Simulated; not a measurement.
# Calculated records

Some values are withheld and marked by numbers in brackets.

### 1T-IrO2 monolayer in a perpendicular field

The cell holds 3 atoms: 2 O and 1 Ir. Its edges and angles: a = 3.136 Å, b = 3.136 Å, c = 19.798 Å, α = 90.0°, β = 90.0°, γ = 120.0°. Vacuum lies along c.

```yaml
method: plane-wave DFT, PBE-D3(BJ), built-in PAW (and 1 further level or step)
program: unnamed code
settings_of_one_run: cutoff 420 eV, 18×18×1 k-mesh, smearing width 0.02585 eV, 1 layers, stack 1T-IrO2 monolayer
cost: 4 runs, 1.9 min in all on 2 threads of Arm Neoverse V1, shared host (the runs of this entry)
notes: The program’s warnings: xc potential rough in thin density. The first relaxation ran with spin and lost its moment, and the later runs have none; other magnetic states were not tried. Spin-orbit coupling is left out, which matters for the bands of elements this heavy.
gap_without_field: none
work_function_upper_face: 6.32 eV
equivalent_conductor_thickness_atoms_held: 2.93 Å
```

The induced dipole equals that of a perfect conductor 2.93 Å thick, while the outer atoms lie 1.80 Å apart. There is no gap over 0.03 eV, with or without the field.

## Alpha-Ga2S3 ferroelectric layer monolayer in a perpendicular field

The cell holds 5 atoms: 3 S and 2 Ga. Cell: a = 3.605 Å, b = 3.605 Å, c = 23.945 Å, α = 90.0°, β = 90.0°, γ = 120.0°. Vacuum lies along c.

```xyz
5
Lattice="3.6045 0.0000 0.0000 -1.8023 3.1216 0.0000 0.0000 0.0000 23.9449" Properties=species:S:1:pos:R:3
S     0.0000    0.0000    9.0000
Ga    0.0000    2.0811   10.0610
S     0.0000    2.0811   12.2634
Ga    1.8023    1.0405   13.7983
S     0.0000    0.0000   14.9449
```

```yaml
method: plane-wave DFT, PBE-D3(BJ), built-in PAW (and 1 further level or step)
program: unnamed code
settings_of_one_run: cutoff 420 eV, 18×18×1 k-mesh, smearing width 0.02585 eV, 1 layers, stack alpha-Ga2S3 ferroelectric layer monolayer
cost: 4 runs, 3.2 min in all on 2 threads of Arm Neoverse V1, shared host (the runs of this entry)
notes: The program’s warnings: xc potential rough in thin density. Semilocal functionals give gaps that are too small, and excitons are not included. Spin-orbit coupling is left out.
gap_without_field: 1.77 eV
ionisation_energy_upper_face: 6.80 eV
electron_affinity_upper_face: 5.03 eV
step_between_the_vacuum_levels: [1]
equivalent_conductor_thickness_atoms_held: 7.49 Å
```

Q: Give the missing entries.

[1] step between the vacuum levels (alpha-Ga2S3 ferroelectric layer monolayer): 1.45 eV. The two faces differ: the vacuum level above lies 1.45 eV higher than the one below.

[Logs are printed without paths, hosts, clocks, repeated set-up lines and the standing remarks that a program may print on its own settings, such as how far it seeks lower states.]

[Hosts, paths, dates, database ids (printed as entryN), source tags and the programs' standing remarks are cut or masked in the printed files.]

[Maps of the electrostatic potential energy from the program leave out the sawtooth potential of an applied field or a dipole correction, so their vacuum need not be flat; planar profiles and work functions include it.]
